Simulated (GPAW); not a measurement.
## Screening of a field by 2H-ScCl2 monolayer

Wanted: the out-of-plane polarisability of 2H-ScCl2 monolayer.

Calculated with GPAW 26.7.0; GPAW, PAW setups; layer in a repeated cell with vacuum, relaxation of atoms and in-plane cell, in the first sound run; inputs show where later runs differ.

This is a report of a sequence of runs, with most program output left out.

## 1. Starting point

The cell holds 3 atoms: 2 Cl and 1 Sc. Cell: a = 3.499 Å, b = 3.499 Å, c = 21.445 Å, α = 90.0°, β = 90.0°, γ = 120.0°. Vacuum lies along c.

## 2. Relaxing the atoms

The atoms are relaxed first, since the surface dipole, and with it the work function, follows the positions of the outer layers.

The input, run.py:

```python
import json
import numpy as np
from ase import Atoms
from ase.filters import FrechetCellFilter
from ase.optimize import BFGS
from gpaw import GPAW, PW

slab = Atoms(
    ['Cl', 'Sc', 'Cl'],
    positions=[
        [-0.00000, 2.02033, 9.00000],
        [0.00000, 0.00000, 10.72258],
        [-0.00000, 2.02033, 12.44516]],
    cell=[[3.49932, 0.0, 0.0], [-1.74966, 3.0305, 0.0], [0.0, 0.0, 21.4452]],
    pbc=[True, True, True])

slab.calc = GPAW(mode=PW(600), xc='PBE', kpts={'size': (9, 9, 1), 'gamma': True},
                 occupations={'name': 'fermi-dirac', 'width': 0.05}, nbands='160%',
                 convergence={'density': 1e-05}, maxiter=200,
                 symmetry={'tolerance': 1e-3}, txt='slab.txt')
result = {}
# The in-plane cell is free; stress needs a cell that repeats along all three vectors
path = []
opt = BFGS(FrechetCellFilter(slab, mask=[1, 1, 0, 0, 0, 1]), maxstep=0.2)
opt.attach(lambda: path.append((slab.get_potential_energy(), slab.positions.tolist(), slab.get_forces().tolist())))
result['relaxed'] = bool(opt.run(fmax=0.02, steps=45))
result['path'] = path
result['cell'] = slab.cell.tolist()
print('in-plane lattice', slab.cell.cellpar().round(4)[[0, 1, 5]])
energy = slab.get_potential_energy()
fermi = slab.calc.get_fermi_level()
v = slab.calc.get_electrostatic_potential().mean((0, 1)) - fermi
n = slab.calc.get_pseudo_density().mean((0, 1))
L = slab.cell[2, 2]
z = np.arange(len(v)) * L / len(v)
low, high = slab.positions[:, 2].min(), slab.positions[:, 2].max()
below, above = np.interp([low - 6.8, high + 6.8], z, v)
slopes = [np.interp(x, z, np.gradient(v, z)) for x in (low - 6.8, high + 6.8)]
eps = np.array([[slab.calc.get_eigenvalues(k, s) for k in range(len(slab.calc.get_ibz_k_points()))]
                for s in range(slab.calc.get_number_of_spins())]) - fermi
top, bottom = eps[eps < 0].max(), eps[eps > 0].min()
dipole = slab.get_dipole_moment()[2]
print(f'energy {energy:.4f} eV, Fermi level {fermi:.4f} eV, dipole {dipole:.5f} e A')
print(f'potential 6.8 A off the faces, from the Fermi level: lower {below:.4f} eV, upper {above:.4f} eV')
print(f'slope of the potential there: lower {slopes[0]:.5f}, upper {slopes[1]:.5f} eV/A')
print(f'nearest levels on the mesh: {top:.4f} and {bottom:.4f} eV')
print('magnetic moment', round(slab.get_magnetic_moment(), 3))
result.update(energy=energy, fermi=fermi, dipole=dipole, below=below, above=above, slopes=slopes, edges=[top, bottom],
              z=z.tolist(), v=v.tolist(), n=n.tolist(), positions=slab.positions.tolist(),
              forces=slab.get_forces(apply_constraint=False).tolist(), moments=slab.get_magnetic_moments().tolist())
json.dump(result, open('result.json', 'w'))
```

Run with:

```sh
$ OMP_NUM_THREADS=1 OPENBLAS_NUM_THREADS=1 python run.py
```

The job ended after 1.7 min (1 thread of Intel Xeon Platinum 8559C (Emerald Rapids), shared host; peak memory 0.32 GiB).

This step gave:

```
dipole along the normal                    : -3.80e-4 e·Å
levels nearest the Fermi level on the mesh : -0.02645, 0.007267 eV from the Fermi level
```

Electrostatic potential energy of an electron (without an applied field's), less the Fermi level, planar mean against z:

| z (Å) | electrostatic potential energy of an electron (without an applied field's), less the Fermi level, planar mean (eV) |
| --- | --- |
| 0.0 | 4.23 |
| 0.5 | 4.23 |
| 1.0 | 4.23 |
| 1.5 | 4.23 |
| 2.0 | 4.23 |
| 2.5 | 4.23 |
| 3.0 | 4.23 |
| 3.5 | 4.23 |
| 4.0 | 4.23 |
| 4.5 | 4.23 |
| 5.0 | 4.23 |
| 5.5 | 4.23 |
| 6.0 | 4.23 |
| 6.5 | 4.23 |
| 7.0 | 4.20 |
| 7.5 | 4.06 |
| 8.0 | 3.28 |
| 8.5 | -0.960 |
| 9.0 | -14.5 |
| 9.5 | -8.40 |
| 10.0 | -4.82 |
| 10.5 | -12.0 |
| 11.0 | -11.2 |
| 11.5 | -4.46 |
| 12.0 | -9.75 |
| 12.5 | -13.0 |
| 13.0 | -0.124 |
| 13.5 | 3.45 |
| 14.0 | 4.09 |
| 14.5 | 4.21 |
| 15.0 | 4.23 |
| 15.5 | 4.23 |
| 16.0 | 4.23 |
| 16.5 | 4.23 |
| 17.0 | 4.23 |
| 17.5 | 4.23 |
| 18.0 | 4.23 |
| 18.5 | 4.23 |
| 19.0 | 4.23 |
| 19.5 | 4.23 |
| 20.0 | 4.23 |
| 20.5 | 4.23 |
| 21.0 | 4.23 |

The pseudo valence density, planar mean oscillates, so the rows of the table below give means over windows of 0.5 Å about each position, cut where the curve ends. Its maxima inside the range that stand out by 2 % of the span (Å: e/Å³): 9.44: 0.474, 10.64: 1.03, 12.01: 0.474. Its minima: 9.95: 0.307, 11.49: 0.307.

The pseudo valence density, planar mean by z; means over each step:

| z (Å) | pseudo valence density, planar mean (e/Å³) |
| --- | --- |
| 6.0 | 8.0e-5 |
| 6.5 | 4.3e-4 |
| 7.0 | 0.00236 |
| 7.5 | 0.0132 |
| 8.0 | 0.0717 |
| 8.5 | 0.279 |
| 9.0 | 0.430 |
| 9.5 | 0.436 |
| 10.0 | 0.356 |
| 10.5 | 0.805 |
| 11.0 | 0.739 |
| 11.5 | 0.351 |
| 12.0 | 0.441 |
| 12.5 | 0.423 |
| 13.0 | 0.252 |
| 13.5 | 0.0608 |
| 14.0 | 0.0108 |
| 14.5 | 0.00190 |
| 15.0 | 3.4e-4 |
| 15.5 | 6.5e-5 |

The relaxation lowered the energy of the cell by 0.105 eV (energies extrapolated to zero smearing; the optimiser's log prints free energies). The largest force left on a free atom is 0.0079 eV/Å.

## 3. Plane waves, PBE

With the geometry fixed, the planar mean of the potential gives the vacuum level on each side.

This step: GPAW, PAW setups; slab in vacuum (GPAW 26.7.0).

The cell differs from the one that the last finished run ended in (c 21.445 → 21.212 Å).

Edit run.py of step 2 so:

```diff
@@ -3,4 +3,2 @@
 from ase import Atoms
-from ase.filters import FrechetCellFilter
-from ase.optimize import BFGS
 from gpaw import GPAW, PW
@@ -10,21 +8,14 @@
     positions=[
-        [-0.00000, 2.02033, 9.00000],
-        [0.00000, 0.00000, 10.72258],
-        [-0.00000, 2.02033, 12.44516]],
-    cell=[[3.49932, 0.0, 0.0], [-1.74966, 3.0305, 0.0], [0.0, 0.0, 21.4452]],
-    pbc=[True, True, True])
+        [-0.00000, 2.02936, 9.00000],
+        [-0.00000, -0.00000, 10.60627],
+        [-0.00000, 2.02936, 12.21253]],
+    cell=[[3.51496, -0.0, 0.0], [-1.75748, 3.04405, 0.0], [0.0, 0.0, 21.2125]],
+    pbc=[True, True, False])
 
-slab.calc = GPAW(mode=PW(600), xc='PBE', kpts={'size': (9, 9, 1), 'gamma': True},
+slab.calc = GPAW(mode=PW(400), xc='PBE', kpts={'size': (9, 9, 1), 'gamma': True},
                  occupations={'name': 'fermi-dirac', 'width': 0.05}, nbands='160%',
                  convergence={'density': 1e-05}, maxiter=200,
+                 poissonsolver={'dipolelayer': 'xy'},
                  symmetry={'tolerance': 1e-3}, txt='slab.txt')
 result = {}
-# The in-plane cell is free; stress needs a cell that repeats along all three vectors
-path = []
-opt = BFGS(FrechetCellFilter(slab, mask=[1, 1, 0, 0, 0, 1]), maxstep=0.2)
-opt.attach(lambda: path.append((slab.get_potential_energy(), slab.positions.tolist(), slab.get_forces().tolist())))
-result['relaxed'] = bool(opt.run(fmax=0.02, steps=45))
-result['path'] = path
-result['cell'] = slab.cell.tolist()
-print('in-plane lattice', slab.cell.cellpar().round(4)[[0, 1, 5]])
 energy = slab.get_potential_energy()
```

The job ended after 14 s (1 thread; peak memory 0.19 GiB).

Numbers from this step:

```yaml
dipole_along_the_normal: 3.53e-4 e·Å
levels_nearest_the_fermi_level_on_the_mesh: -0.02645, 0.007303 eV from the Fermi level
upper_work_function: 4.230 eV
lower_work_function: 4.235 eV
```

Table of electrostatic potential energy of an electron (without an applied field's), less the Fermi level, planar mean by z:

z (Å), electrostatic potential energy of an electron (without an applied field's), less the Fermi level, planar mean (eV) and a bar from the least value:
```
      0.0        4.2 ##############################
      0.5        4.2 ##############################
      1.0        4.2 ##############################
      1.5        4.2 ##############################
      2.0        4.2 ##############################
      2.5        4.2 ##############################
      3.0        4.2 ##############################
      3.5        4.2 ##############################
      4.0        4.2 ##############################
      4.5        4.2 ##############################
      5.0        4.2 ##############################
      5.5        4.2 ##############################
      6.0        4.2 ##############################
      6.5        4.2 ##############################
      7.0        4.2 ##############################
      7.5        4.0 ##############################
      8.0        2.8 ############################
      8.5       -3.4 ###################
      9.0      -15.9 
      9.5       -6.1 ###############
     10.0       -6.0 ###############
     10.5      -13.3 ####
     11.0       -9.2 ##########
     11.5       -4.3 #################
     12.0      -12.9 ####
     12.5       -9.5 ##########
     13.0        1.3 ##########################
     13.5        3.7 #############################
     14.0        4.1 ##############################
     14.5        4.2 ##############################
     15.0        4.2 ##############################
     15.5        4.2 ##############################
     16.0        4.2 ##############################
     16.5        4.2 ##############################
     17.0        4.2 ##############################
     17.5        4.2 ##############################
     18.0        4.2 ##############################
     18.5        4.2 ##############################
     19.0        4.2 ##############################
     19.5        4.2 ##############################
     20.0        4.2 ##############################
     20.5        4.2 ##############################
     21.0        4.2 ##############################
```

Pseudo valence density, planar mean against z:

z (Å), pseudo valence density, planar mean (e/Å³) and a bar from the least value:
```
     0.00       0.00 
     0.65       0.00 
     1.08       0.00 
     1.73       0.00 
     2.16       0.00 
     2.81       0.00 
     3.46       0.00 
     3.90       0.00 
     4.55       0.00 
     5.19       0.00 
     5.63       0.00 
     6.28       0.00 
     6.71       0.00 
     7.36       0.01 
     8.01       0.09 ###
     8.44       0.32 ###########
     9.09       0.44 ###############
     9.74       0.32 ###########
    10.17       0.50 ##################
    10.82       0.86 ##############################
    11.26       0.32 ###########
    11.90       0.48 #################
    12.55       0.43 ###############
    12.99       0.19 ######
    13.64       0.02 #
    14.29       0.00 
    14.72       0.00 
    15.37       0.00 
    15.80       0.00 
    16.45       0.00 
    17.10       0.00 
    17.53       0.00 
    18.18       0.00 
    18.83       0.00 
    19.26       0.00 
    19.91       0.00 
    20.35       0.00 
    21.00       0.00
```

The potential is flat to 4.0e-6 eV/Å where it is read, so the vacuum is wide enough.

## 4. In a field

A uniform field along the normal polarises the slab; the atoms stay fixed, so this is the electronic response alone.

Edit run.py of step 3 so:

```diff
@@ -4,2 +4,3 @@
 from gpaw import GPAW, PW
+from gpaw.external import ConstantElectricField
 
@@ -18,2 +19,3 @@
                  poissonsolver={'dipolelayer': 'xy'},
+                 external=ConstantElectricField(-0.2, [0, 0, 1]),
                  symmetry={'tolerance': 1e-3}, txt='slab.txt')
```

The job ended after 55 s (1 thread; peak memory 0.27 GiB).

Numbers from this step:

```yaml
dipole_along_the_normal: -0.05248 e·Å
levels_nearest_the_fermi_level_on_the_mesh: -0.02643, 0.007283 eV from the Fermi level
potential_below_the_slab_the_applied_field_s_own_ramp_left_out: 3.790 eV from the Fermi level
potential_above_the_slab_the_applied_field_s_own_ramp_left_out: 4.678 eV from the Fermi level
```

The electrostatic potential energy of an electron (without an applied field's), less the Fermi level, planar mean by z:

| z (Å) | electrostatic potential energy of an electron (without an applied field's), less the Fermi level, planar mean (eV) |
| --- | --- |
| 0.0 | 4.23 |
| 0.5 | 3.79 |
| 1.0 | 3.79 |
| 1.5 | 3.79 |
| 2.0 | 3.79 |
| 2.5 | 3.79 |
| 3.0 | 3.79 |
| 3.5 | 3.79 |
| 4.0 | 3.79 |
| 4.5 | 3.79 |
| 5.0 | 3.79 |
| 5.5 | 3.79 |
| 6.0 | 3.79 |
| 6.5 | 3.78 |
| 7.0 | 3.75 |
| 7.5 | 3.55 |
| 8.0 | 2.41 |
| 8.5 | -3.71 |
| 9.0 | -16.1 |
| 9.5 | -6.32 |
| 10.0 | -6.08 |
| 10.5 | -13.3 |
| 11.0 | -9.15 |
| 11.5 | -4.19 |
| 12.0 | -12.6 |
| 12.5 | -9.13 |
| 13.0 | 1.68 |
| 13.5 | 4.13 |
| 14.0 | 4.58 |
| 14.5 | 4.66 |
| 15.0 | 4.67 |
| 15.5 | 4.68 |
| 16.0 | 4.68 |
| 16.5 | 4.68 |
| 17.0 | 4.68 |
| 17.5 | 4.68 |
| 18.0 | 4.68 |
| 18.5 | 4.68 |
| 19.0 | 4.68 |
| 19.5 | 4.68 |
| 20.0 | 4.68 |
| 20.5 | 4.68 |
| 21.0 | 4.50 |

Force by atom:

| atom | x (eV/Å) | y (eV/Å) | z (eV/Å) | size |
| --- | --- | --- | --- | --- |
| Cl1 | 0.0000 | 0.0000 | 0.0434 | 0.0434 |
| Sc2 | 0.0000 | 0.0000 | -0.0761 | 0.0761 |
| Cl3 | 0.0000 | 0.0000 | 0.0326 | 0.0326 |

The dipole is now -0.0525 e Å, against 3.5e-4 in the run without a field.

## 5. Field on

Edit run.py of step 4 so:

```diff
@@ -19,3 +19,3 @@
                  poissonsolver={'dipolelayer': 'xy'},
-                 external=ConstantElectricField(-0.2, [0, 0, 1]),
+                 external=ConstantElectricField(-0.1, [0, 0, 1]),
                  symmetry={'tolerance': 1e-3}, txt='slab.txt')
```

The job ended after 58 s (1 thread; peak memory 0.27 GiB).

This step gave:

* dipole along the normal: -0.02623 e·Å
* levels nearest the Fermi level on the mesh: -0.02644, 0.007300 eV from the Fermi level
* potential below the slab, the applied field's own ramp left out: 4.011 eV from the Fermi level
* potential above the slab, the applied field's own ramp left out: 4.455 eV from the Fermi level

Electrostatic potential energy of an electron (without an applied field's), less the Fermi level, planar mean against z:

z (Å), electrostatic potential energy of an electron (without an applied field's), less the Fermi level, planar mean (eV) and a bar from the least value:
```
      0.0        4.2 ##############################
      0.5        4.0 #############################
      1.0        4.0 #############################
      1.5        4.0 #############################
      2.0        4.0 #############################
      2.5        4.0 #############################
      3.0        4.0 #############################
      3.5        4.0 #############################
      4.0        4.0 #############################
      4.5        4.0 #############################
      5.0        4.0 #############################
      5.5        4.0 #############################
      6.0        4.0 #############################
      6.5        4.0 #############################
      7.0        4.0 #############################
      7.5        3.8 #############################
      8.0        2.6 ###########################
      8.5       -3.5 ##################
      9.0      -16.0 
      9.5       -6.2 ##############
     10.0       -6.0 ###############
     10.5      -13.3 ####
     11.0       -9.2 ##########
     11.5       -4.3 #################
     12.0      -12.7 #####
     12.5       -9.3 ##########
     13.0        1.5 ##########################
     13.5        3.9 #############################
     14.0        4.4 ##############################
     14.5        4.4 ##############################
     15.0        4.5 ##############################
     15.5        4.5 ##############################
     16.0        4.5 ##############################
     16.5        4.5 ##############################
     17.0        4.5 ##############################
     17.5        4.5 ##############################
     18.0        4.5 ##############################
     18.5        4.5 ##############################
     19.0        4.5 ##############################
     19.5        4.5 ##############################
     20.0        4.5 ##############################
     20.5        4.5 ##############################
     21.0        4.4 ##############################
```

The dipole is now -0.0262 e Å, against 3.5e-4 in the run without a field.

## 6. Field on

Edit run.py of step 5 so:

```diff
@@ -19,3 +19,3 @@
                  poissonsolver={'dipolelayer': 'xy'},
-                 external=ConstantElectricField(-0.1, [0, 0, 1]),
+                 external=ConstantElectricField(-0.05, [0, 0, 1]),
                  symmetry={'tolerance': 1e-3}, txt='slab.txt')
```

The job ended after 53 s (1 thread; peak memory 0.27 GiB).

(Part 1 of 2 ends here.)

[Logs are printed without paths, hosts, clocks, repeated set-up lines and the standing remarks that a program may print on its own settings, such as how far it seeks lower states.]

[Hosts, paths, dates, database ids (printed as entryN), source tags and the programs' standing remarks are cut or masked in the printed files.]
